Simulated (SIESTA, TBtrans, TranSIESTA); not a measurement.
# Green-function transport: CO in line between two Cu chains (relaxed at zero bias, lead layers held), part 2 of 4

Aim: the current through CO in line between two Cu chains (relaxed at zero bias, lead layers held) as the bias grows, with the potential solved under bias. The current runs along the third cell vector; the first and last atoms are layers of the leads.

SIESTA 5.4.2, TranSIESTA 5.4.2 and TBtrans 5.4.2; PBEsol, numerical atomic orbitals (DZP), PseudoDojo norm-conserving files converted to PSML; Green functions with half-infinite leads (the session's first sound run).

So far. Step 2 (Relaxing the channel): The path lists 23 of the run's 24 geometries; the energy of the last one is missing from the table. From the first geometry to the last the energy changes by -0.656 eV. Step 3 (One principal layer of the lead): SIESTA lists orbital radii in bohr. The longest on the lead's atoms, 6.25 bohr, is 3.31 Å, so two such orbitals overlap up to 6.62 Å; the nearest atoms of layers two apart are 11.50 Å apart.

In doubt: a PseudoDojo file used here is known to give poor structures and forces, which bears on pressures, cells, forces and phonons.

## 4. The junction at zero bias, case first run

This step: PBEsol, numerical atomic orbitals (DZP), PseudoDojo norm-conserving files converted to PSML; open system by non-equilibrium Green functions (TranSIESTA 5.4.2).

System of this step: CO in line between two Cu chains as built, then relaxed. The cell holds 14 atoms: 12 Cu, 1 C and 1 O. Its edges and angles: a = 9.000 Å, b = 9.000 Å, c = 29.813 Å, α = 90.0°, β = 90.0°, γ = 90.0°. Regions: left electrode layer, 4 atoms (4 Cu); scattering region, 6 atoms (4 Cu, 1 C and 1 O); right electrode layer, 4 atoms (4 Cu). Vacuum lies along a and b. The structure's axis is c.

Now the junction itself. A periodic cycle gives a start, then the density is found from Green functions with open boundaries, summed on a complex contour that starts below the deepest valence shell.

DEV.fdf reads:

```
SystemLabel DEV
NumberOfAtoms 14
NumberOfSpecies 3
%block ChemicalSpeciesLabel
  1 29 Cu
  2 6 C
  3 8 O
%endblock ChemicalSpeciesLabel
LatticeConstant 1.0 Ang
%block LatticeVectors
  9.000000 0.000000 0.000000
  0.000000 9.000000 0.000000
  0.000000 0.000000 29.812900
%endblock LatticeVectors
AtomicCoordinatesFormat Ang
%block AtomicCoordinatesAndAtomicSpecies
  4.500000 4.500000 1.150000 1
  4.500000 4.500000 3.450000 1
  4.500000 4.500000 5.750000 1
  4.500000 4.500000 8.050000 1
  4.500000 4.500000 10.277214 1
  4.500000 4.500000 12.483426 1
  4.500000 4.500000 14.258934 2
  4.500000 4.500000 15.447326 3
  4.500000 4.500000 17.339666 1
  4.500000 4.500000 19.535959 1
  4.500000 4.500000 21.762900 1
  4.500000 4.500000 24.062900 1
  4.500000 4.500000 26.362900 1
  4.500000 4.500000 28.662900 1
%endblock AtomicCoordinatesAndAtomicSpecies
XC.Functional GGA
XC.Authors PBEsol
PAO.BasisSize DZP
PAO.EnergyShift 0.01 Ry
PAO.SplitNorm 0.15
Mesh.Cutoff 300 Ry
ElectronicTemperature 300 K
Spin non-polarized
MaxSCFIterations 200
SCF.MustConverge true
SCF.DM.Tolerance 0.002
SCF.H.Tolerance 0.03 eV
TS.SCF.DM.Tolerance 0.0001
TS.SCF.H.Tolerance 2.205e-04 Ry
SCF.Mixer.Method Pulay
SCF.Mixer.Weight 0.1
SCF.Mixer.History 10
WriteMullikenPop 1
%block kgrid.MonkhorstPack
  1 0 0 0.0
  0 1 0 0.0
  0 0 6 0.0
%endblock kgrid.MonkhorstPack
%block TS.Elecs
  Left
  Right
%endblock TS.Elecs
%block TS.Elec.Left
  HS ELEC.TSHS
  DM-init bulk
  chemical-potential Left
  semi-inf-direction -A3
  electrode-position 1
  bulk true
  Eta 0.0001 eV
  Out-of-core true
  tbt.Out-of-core false
%endblock TS.Elec.Left
%block TS.Elec.Right
  HS ELEC.TSHS
  DM-init bulk
  chemical-potential Right
  semi-inf-direction +A3
  electrode-position end -1
  bulk true
  Eta 0.0001 eV
  Out-of-core true
  tbt.Out-of-core false
%endblock TS.Elec.Right
%block TS.ChemPots
  Left
  Right
%endblock TS.ChemPots
%block TS.ChemPot.Left
  mu V/2
  contour.eq
    begin
      C-Left
      T-Left
    end
%endblock TS.ChemPot.Left
%block TS.Contour.C-Left
  part circle
  from -130.0 eV + V/2 to -10 kT + V/2
  points 40
  method g-legendre
%endblock TS.Contour.C-Left
%block TS.Contour.T-Left
  part tail
  from prev to inf
  points 10
  method g-fermi
%endblock TS.Contour.T-Left
%block TS.ChemPot.Right
  mu -V/2
  contour.eq
    begin
      C-Right
      T-Right
    end
%endblock TS.ChemPot.Right
%block TS.Contour.C-Right
  part circle
  from -130.0 eV - V/2 to -10 kT - V/2
  points 40
  method g-legendre
%endblock TS.Contour.C-Right
%block TS.Contour.T-Right
  part tail
  from prev to inf
  points 10
  method g-fermi
%endblock TS.Contour.T-Right
TS.Elecs.Neglect.Principal true
TS.Contours.Eq.Pole 2.5 eV
%block TS.Contours.nEq
  neq
%endblock TS.Contours.nEq
%block TS.Contour.nEq.neq
  part line
  from -|V|/2 - 5 kT to |V|/2 + 5 kT
  delta 0.02 eV
  method mid-rule
%endblock TS.Contour.nEq.neq
SaveElectrostaticPotential true
DM.UseSaveDM true
SolutionMethod transiesta
TS.Voltage 0 eV
TS.SCF.dQ.Converge false
TS.Contours.nEq.Eta 0.005 eV
```

Run with:

```sh
OMP_NUM_THREADS=1 mpirun -n 4 siesta DEV.fdf > main.scf0.out
```

What it wrote:

```text
[set-up: chosen lines alone; mixer, timer, moment and ruler lines and repeats of a warning are left out throughout]
                           *  WELCOME TO SIESTA  *
reinit: Reading from file DEV.fdf
reinit: System Label: DEV
Semicore shell(s) with  8 electrons included in the valence for Cu
# WARNING: This information might be incomplete!
siesta: System type = chain
initatomlists: Number of atoms, orbitals, and projectors:     14   254   237
redata: Spin configuration                          = none
redata: Mesh Cutoff                                 =   300.0000 Ry
redata: Max. number of SCF Iter                     =      200
Total number of electrons:   238.000000
siesta: k-grid: Number of k-points = 4
ts: Voltage                                         =    0.0000 Volts
ts: Electronic temperature                          =  300.000000 K
ts: Solution method                                 =    BTD
ts:           >> Electrodes <<
ts: >> Left
ts:   Semi-infinite direction for electrode         = negative wrt. E3
ts:   Chemical shift                                =    0.000000 eV
ts:   Electronic temperature                        =  300.000000 K
ts:   Bulk H, S in electrode region                 =    T
ts: >> Right
ts:   Semi-infinite direction for electrode         = positive wrt. E3
ts:   Chemical shift                                =    0.000000 eV
ts:   Electronic temperature                        =  300.000000 K
ts:   Bulk H, S in electrode region                 =    T
ts:            >> Residual contour <<
ts:    Number of poles                              =   16
ts:          >> Equilibrium contour <<
 Left principal cell is perfect!
 Right principal cell is perfect!
Attempting to read DM, EDM from TSDE file... Failed...
Attempting to read DM from file... Failed...
transiesta: Initialization run using siesta
InitMesh: MESH = 96 x 96 x 320 = 2949120
InitMesh: Mesh cutoff (required, used) =   300.000   314.456 Ry
[...]
iscf     Eharris(eV)        E_KS(eV)     FreeEng(eV)     dDmax    Ef(eV) dHmax(eV)
   scf:    1   -59874.625502   -61597.823491   -61598.105069  4.044575  2.028518 81.659161
   scf:    2   -62453.199042   -62324.681474   -62324.787132  3.027887 -2.064192 49.464080
   scf:    3   -59930.484740   -61663.735976   -61663.759575  1.930817 -2.173596177.102064
   scf:    4   -62311.748583   -62377.794960   -62377.894330  1.480217 -3.140257 42.208897
   scf:    5   -62323.174865   -62383.105391   -62383.219460  0.791723 -3.461369 27.512963
   scf:    6   -62422.122552   -62415.090770   -62415.166938  0.485114 -3.731568  7.386958
   scf:    7   -62413.676582   -62415.371945   -62415.399652  0.173872 -3.766374 10.361878
   scf:    8   -62416.166766   -62416.949816   -62416.984894  0.226490 -3.809338  5.972579
   scf:    9   -62416.908294   -62417.037559   -62417.081667  0.035037 -3.870304  6.065651
   scf:   10   -62417.949628   -62417.826099   -62417.837937  0.079913 -3.973765  4.293069
   scf:   11   -62418.304822   -62418.085599   -62418.102408  0.019063 -3.998178  3.241605
   scf:   12   -62418.424544   -62418.273631   -62418.301989  0.026350 -3.993763  2.406623
   scf:   13   -62418.516754   -62418.435392   -62418.482210  0.042664 -3.995765  1.955630
   scf:   14   -62417.805812   -62418.349198   -62418.426972  0.090886 -4.013231  1.758643
   scf:   15   -62417.915576   -62418.149620   -62418.234362  0.027666 -4.010039  2.363569
   scf:   16   -62418.649678   -62418.450471   -62418.523216  0.046386 -4.017701  1.182516
   scf:   17   -62418.587565   -62418.570882   -62418.626060  0.052750 -4.037651  0.391450
   scf:   18   -62418.559647   -62418.568471   -62418.626615  0.011570 -4.044346  0.238495
   scf:   19   -62418.553224   -62418.561661   -62418.622104  0.007921 -4.054009  0.350556
   scf:   20   -62418.548799   -62418.555675   -62418.617418  0.004522 -4.063811  0.453299
   scf:   21   -62418.551173   -62418.553566   -62418.615751  0.003547 -4.077116  0.536596
   scf:   22   -62418.558679   -62418.556376   -62418.618598  0.001172 -4.076322  0.409273
   scf:   23   -62418.576331   -62418.568039   -62418.627697  0.008557 -4.085694  0.240188
   scf:   24   -62418.568657   -62418.572601   -62418.628003  0.012570 -4.098084  0.180592
[... further lines left out ...]
ts-q:    85.838    75.546     0.402    75.546     0.423  0.208E+00
ts-scf:    3   -74149.690033   -74149.071903   -74149.071903  0.111506 -4.094444  2.604019
ts-q:    85.774    75.546     0.398    75.546     0.416  0.134E+00
ts-scf:    4   -74147.483010   -74148.291721   -74148.291721  0.022224 -4.094444  1.401272
ts-q:    85.685    75.546     0.393    75.546     0.410  0.335E-01
ts-scf:    5   -74146.036341   -74147.192020   -74147.192020  0.032247 -4.094444  0.181131
ts-q:    85.686    75.546     0.392    75.546     0.409  0.340E-01
ts-scf:    6   -74146.947565   -74147.070103   -74147.070103  0.005791 -4.094444  0.161746
ts-q:    85.690    75.546     0.393    75.546     0.411  0.407E-01
ts-scf:    7   -74147.161435   -74147.115714   -74147.115714  0.007408 -4.094444  0.191646
ts-q:    85.679    75.546     0.398    75.546     0.415  0.383E-01
ts-scf:    8   -74147.316502   -74147.216519   -74147.216519  0.012898 -4.094444  0.147511
ts-q:    85.668    75.546     0.399    75.546     0.416  0.286E-01
ts-scf:    9   -74147.213408   -74147.216269   -74147.216269  0.003810 -4.094444  0.096501
ts-q:    85.673    75.546     0.398    75.546     0.415  0.326E-01
ts-scf:   10   -74147.241841   -74147.228756   -74147.228756  0.001503 -4.094444  0.014000
ts-q:    85.678    75.546     0.397    75.546     0.414  0.352E-01
ts-scf:   11   -74147.216301   -74147.222357   -74147.222357  0.003163 -4.094444  0.086494
ts-q:    85.676    75.546     0.397    75.546     0.414  0.337E-01
ts-scf:   12   -74147.208803   -74147.215728   -74147.215728  0.000679 -4.094444  0.040969
ts-q:    85.675    75.546     0.397    75.546     0.414  0.323E-01
ts-scf:   13   -74147.200855   -74147.208426   -74147.208426  0.000601 -4.094444  0.002397
ts-q:    85.675    75.546     0.397    75.546     0.414  0.322E-01
ts-scf:   14   -74147.207125   -74147.207782   -74147.207782  0.000039 -4.094444  0.000559
SCF Convergence by DM+H criterion
max |DM_out - DM_in|         :     0.0000390485
max |H_out - H_in|      (eV) :     0.0005593368
     Q(TS) - Q(dev)          :     0.0322136223
SCF cycle converged after 14 iterations
[...]
siesta: E_KS(eV) =           -62420.4103
[...]
Max    2.527815    constrained
[...]
Max    2.527815    constrained
[...]
transiesta: Charge distribution, target =    238.00000
Total charge                  [Q]  :    238.03221
Device                        [D]  :     85.67471
Left                          [E1] :    75.54607
Left                 / device [C1] :     0.39718
Right                         [E2] :    75.54607
Right                / device [C2] :     0.41425
Other                         [O]  :      0.45393
Excess charge                [dQ]  :  3.22136E-02
[...]
siesta: Final energy (eV):
siesta:  Band Struct. =   -8789.837180
siesta:       Kinetic =   28946.455477
siesta:       Hartree =   53201.375506
siesta:         Edftu =       0.000000
siesta:       Eso     =       0.000000
siesta:    Ext. field =       0.000000
siesta:         Exch. =   -7291.642852
siesta:         Corr. =    -417.413201
siesta:     Bulk bias =       0.000000
siesta:   Exch.-corr. =   -7709.056053
siesta:  Ion-electron = -136125.481682
siesta:       Ion-ion =    -733.703549
siesta:       Ekinion =       0.000000
siesta: D3 dispersion =       0.000000
siesta:         Total =  -62420.410301
ts:         E-dN  =       0.000000
ts:     Band Stru =   -3079.854978
ts:       Kinetic =    9900.018506
ts:      Ion-elec = -128805.842193
ts:         Total =  -74147.207782
siesta:         Fermi =      -4.094444
siesta: Atomic forces (eV/Ang):
siesta:      1    0.000000   -0.000000   -0.010763
siesta:      2   -0.000000   -0.000000   -0.022782
siesta:      3   -0.000000   -0.000000    0.519506
siesta:      4   -0.000000   -0.000000    1.403785
siesta:      5   -0.000000   -0.000000   -2.527815
siesta:      6   -0.000000   -0.000000    0.049825
siesta:      7   -0.000000   -0.000000   -0.111004
siesta:      8    0.000000    0.000000    0.096070
siesta:      9    0.000000    0.000000   -0.040326
siesta:     10    0.000000   -0.000000    2.404598
siesta:     11    0.000000    0.000000   -1.210009
siesta:     12   -0.000000    0.000000   -0.592165
siesta:     13    0.000000    0.000000    0.024415
siesta:     14   -0.000000   -0.000000    0.012506
siesta: ----------------------------------------
siesta:    Tot    0.000000   -0.000000   -0.004158
[...]
WARNING: BASIS_ENTHALPY and BASIS_HARRIS_ENTHALPY files are deprecated. They will be removed in future releases.
[...]
Mulliken Atomic Populations:
Atom #   charge [q] valence [e]  Species
     1    -0.000000   19.000000  Cu
     2     0.000000   19.000000  Cu
     3    -0.005865   19.005865  Cu
     4     0.034239   18.965761  Cu
     5    -0.016441   19.016441  Cu
     6    -0.077767   19.077767  Cu
     7    -0.187837    4.187837  C
     8     0.213174    5.786826  O
     9     0.077179   18.922821  Cu
    10    -0.088735   19.088735  Cu
    11     0.026096   18.973904  Cu
    12    -0.006257   19.006257  Cu
    13    -0.000000   19.000000  Cu
    14     0.000000   19.000000  Cu
--------------------
 Total    -0.032214
[...]
dhscf: Vacuum level (max, mean) =    0.166286   -0.003585 eV
[...]
Job completed
Job completed
```

Wall time 30 s (4 MPI ranks of Arm Neoverse V1, shared host); peak memory 1 GiB.

This step gave:

```
orbitals                         : 254
excess charge of the open region : 0.0322 e
```

The open region is not held to a fixed charge; it ends 0.032 electron over neutrality, which can shift levels.

## 5. T(E) at 0 V, case first run

This step: PBEsol, numerical atomic orbitals (DZP), PseudoDojo norm-conserving files converted to PSML; open system by non-equilibrium Green functions (TBtrans 5.4.2).

T(E) comes from the Green function of the saved Hamiltonian with both leads attached, energy by energy.

TBT.fdf reads:

```
TS.Voltage 0 eV
%block TBT.k
  1 0 0 0.0
  0 1 0 0.0
  0 0 1 0.0
%endblock TBT.k
%block TBT.Contour.line
  from -2.0125 eV to 2.0125 eV
  delta 0.025 eV
  method mid-rule
%endblock TBT.Contour.line
TBT.T.Bulk true
TBT.DOS.Gf true
TBT.T.Eig 3
TBT.Elecs.Eta 0.0001 eV
TBT.DOS.A true
TBT.Current.Orb true
%include DEV.fdf
```

Run with:

```sh
OMP_NUM_THREADS=1 mpirun -n 4 tbtrans TBT.fdf > main.tbt0.out
```

What it wrote:

```text
[set-up: chosen lines alone; mixer, timer, moment and ruler lines and repeats of a warning are left out throughout]
                           *  WELCOME TO TBtrans  *
reinit: Reading from file TBT.fdf
reinit: System Label: DEV
tbt: Number of transport k-points = 1
tbt: Electronic temperature (reference)             =  300.0000 K
tbt: No applied bias
tbt:           >> Electrodes <<
tbt: >> Left
tbt:   Chemical shift                               =    0.000000 eV
tbt:   Electronic temperature                       =  300.000000 K
tbt:   Electrode self-energy imaginary Eta          =  0.1000E-03 eV
tbt: >> Right
tbt:   Chemical shift                               =    0.000000 eV
tbt:   Electronic temperature                       =  300.000000 K
tbt:   Electrode self-energy imaginary Eta          =  0.1000E-03 eV
ts:              >> TBtrans contour <<
 Left principal cell is perfect!
 Right principal cell is perfect!
Region (6): [A]-device
  [ 5 -- 10 ]
  [ 1 -- 4 ]
  [ 5 -- 6 ]
  [ 11 -- 14 ]
  [ 9 -- 10 ]
Region (3): [TRI] device region
tbt: [memory] sum of electrode and sparse: 1.022 MB
tbt: Estimated file size of DEV.TBT.nc: 4.893 MB
[...]
Currents (ensure entire Fermi function window):
Left -> Right, V [V] / I [A]:  0.00000     V /  0.00000     A
Left -> Right, V [V] / P [W]:  0.00000     V /  0.00000     W
```

Elapsed: 2.7 s, on 4 MPI ranks; peak memory 0.18 GiB.

Numbers from this step:

```
transmission at the Fermi level : 0.02894
open channels of the lead       : 0.9996
conductance                     : 0.05345 G₀
thermopower                     : 105.7 μV/K
```

One spin. Transmission against energy, zero at the Fermi level:

| energy (eV) | transmission |
| --- | --- |
| -2.000 | 8.3e-4 |
| -1.800 | 0.00569 |
| -1.600 | 0.00888 |
| -1.575 | 0.209 |
| -1.400 | 0.138 |
| -1.200 | 0.108 |
| -1.100 | 0.142 |
| -1.000 | 0.132 |
| -0.800 | 0.124 |
| -0.600 | 0.134 |
| -0.400 | 0.159 |
| -0.200 | 0.188 |
| -0.175 | 0.188 |
| 0.000 | 0.0289 |
| 0.200 | 0.0198 |
| 0.400 | 0.0170 |
| 0.600 | 0.0161 |
| 0.800 | 0.0159 |
| 1.000 | 0.0162 |
| 1.200 | 0.0167 |
| 1.400 | 0.0174 |
| 1.600 | 0.0182 |
| 1.800 | 0.0190 |
| 2.000 | 0.0198 |

Mulliken DOS an atom, one spin over height of the atomic layer and energy from the Fermi level.

log10 of the mean of each cell in states/eV. Values, 12 rows by 6 columns:
```
-0.9 -1.3 -1.9 -2.3 -1.2 -0.9
-0.9 -1.3 -1.9 -2.3 -1.2 -0.9
-1.0 -1.3 -1.9 -2.3 -1.2 -0.9
-1.0 -1.2 -1.5 -1.9 -1.1 -1.0
-1.0 -1.2 -1.9 -2.3 -1.1 -1.0
-0.9 -1.1 -1.9 -2.2 -1.0 -0.8
 0.3 -0.8 -1.0 -1.5 -0.4  0.5
 0.7 -0.7 -1.1 -1.5 -0.4  0.5
 0.3 -0.6 -1.2 -1.6 -0.3  0.2
 0.2 -0.6 -1.2 -1.5  1.6  0.2
 0.2 -0.7 -1.4 -1.7  0.2 -0.3
-0.7 -0.7 -2.0 -2.0 -0.2 -1.0
```
Columns: height of the atomic layer (Å) from 10.3 to 19.5 (not evenly spaced); rows upwards: energy from the Fermi level (eV) from -2 to 2.

One spin. The open channels of the lead by energy, zero at the Fermi level:

| energy (eV) | open channels of the lead |
| --- | --- |
| -2.000 | 1.000 |
| -1.900 | 1.000 |
| -1.800 | 1.000 |
| -1.700 | 1.000 |
| -1.600 | 1.000 |
| -1.500 | 2.99 |
| -1.400 | 3.00 |
| -1.300 | 3.00 |
| -1.200 | 3.00 |
| -1.100 | 3.99 |
| -1.000 | 4.00 |
| -0.900 | 4.00 |
| -0.800 | 4.00 |
| -0.700 | 4.00 |
| -0.600 | 4.00 |
| -0.500 | 5.98 |
| -0.400 | 5.98 |
| -0.300 | 5.98 |
| -0.200 | 4.00 |
| -0.100 | 3.99 |
| 0.000 | 1.000 |
| 0.100 | 1.000 |
| 0.200 | 1.000 |
| 0.300 | 1.000 |
| 0.400 | 1.000 |
| 0.500 | 1.000 |
| 0.600 | 1.000 |
| 0.700 | 1.000 |
| 0.800 | 1.000 |
| 0.900 | 1.000 |
| 1.000 | 1.000 |
| 1.100 | 1.000 |
| 1.200 | 1.000 |
| 1.300 | 1.000 |
| 1.400 | 1.000 |
| 1.500 | 1.000 |
| 1.600 | 1.000 |
| 1.700 | 1.000 |
| 1.800 | 1.000 |
| 1.900 | 1.000 |
| 2.000 | 1.000 |

Eigenchannel transmission against energy, zero at the Fermi level:

| energy (eV) | channel 1 | channel 2 | channel 3 |
| --- | --- | --- | --- |
| -2.000 | 8.3e-4 | 1.3e-8 | 1.3e-8 |
| -1.900 | 0.00296 | 4.7e-10 | 4.7e-10 |
| -1.800 | 0.00569 | 7.1e-10 | 7.1e-10 |
| -1.700 | 0.00818 | 4.1e-9 | 4.1e-9 |
| -1.600 | 0.00885 | 1.4e-5 | 1.4e-5 |
| -1.500 | 0.0844 | 0.0844 | 0.00612 |
| -1.400 | 0.0680 | 0.0680 | 0.00179 |
| -1.300 | 0.0583 | 0.0583 | 1.3e-5 |
| -1.200 | 0.0523 | 0.0523 | 0.00358 |
| -1.100 | 0.0487 | 0.0487 | 0.0441 |
| -1.000 | 0.0471 | 0.0471 | 0.0374 |
| -0.900 | 0.0471 | 0.0471 | 0.0313 |
| -0.800 | 0.0485 | 0.0485 | 0.0271 |
| -0.700 | 0.0514 | 0.0514 | 0.0243 |
| -0.600 | 0.0558 | 0.0558 | 0.0224 |
| -0.500 | 0.0618 | 0.0618 | 0.0213 |
| -0.400 | 0.0694 | 0.0694 | 0.0207 |
| -0.300 | 0.0777 | 0.0777 | 0.0206 |
| -0.200 | 0.0834 | 0.0834 | 0.0212 |
| -0.100 | 0.0728 | 0.0728 | 0.0262 |
| 0.000 | 0.0289 | 5.5e-8 | 5.5e-8 |
| 0.100 | 0.0228 | 1.5e-9 | 1.5e-9 |
| 0.200 | 0.0198 | 3.9e-10 | 3.9e-10 |
| 0.300 | 0.0181 | 1.8e-10 | 1.8e-10 |
| 0.400 | 0.0170 | 1.2e-10 | 1.2e-10 |
| 0.500 | 0.0164 | 1.1e-10 | 1.1e-10 |
| 0.600 | 0.0161 | 1.4e-10 | 1.4e-10 |
| 0.700 | 0.0159 | 3.6e-10 | 3.6e-10 |
| 0.800 | 0.0159 | 1.2e-7 | 1.2e-7 |
| 0.900 | 0.0160 | 1.5e-10 | 1.5e-10 |
| 1.000 | 0.0162 | 3.2e-11 | 3.2e-11 |
| 1.100 | 0.0164 | 1.2e-11 | 1.2e-11 |
| 1.200 | 0.0167 | 5.9e-12 | 5.9e-12 |
| 1.300 | 0.0170 | 3.5e-12 | 3.5e-12 |
| 1.400 | 0.0174 | 2.4e-12 | 2.4e-12 |
| 1.500 | 0.0178 | 1.8e-12 | 1.8e-12 |
| 1.600 | 0.0182 | 1.4e-12 | 1.4e-12 |
| 1.700 | 0.0186 | 1.3e-12 | 1.3e-12 |
| 1.800 | 0.0190 | 1.2e-12 | 1.2e-12 |
| 1.900 | 0.0194 | 1.2e-12 | 1.2e-12 |
| 2.000 | 0.0198 | 1.3e-12 | 1.3e-12 |

The conductance is 0.0534 G0. That is a thermal mean; T at the Fermi level itself gives 0.0289 G0. The thermopower is positive, since T(E) falls through the Fermi level. By hand: With G0 = 2e²/h = 77.48 µS, G = 0.0534 × 77.48 µS = 4.14 µS, a resistance of 241 kΩ.

(Part 2 of 4 ends here.)

[Logs are printed without paths, hosts, clocks, repeated set-up lines and the standing remarks that a program may print on its own settings, such as how far it seeks lower states.]

[Hosts, paths, dates, database ids (printed as entryN), source tags and the programs' standing remarks are cut or masked in the printed files.]

[The hand estimate by Mott's formula is printed only where it lies within 25 % of the full integral.]
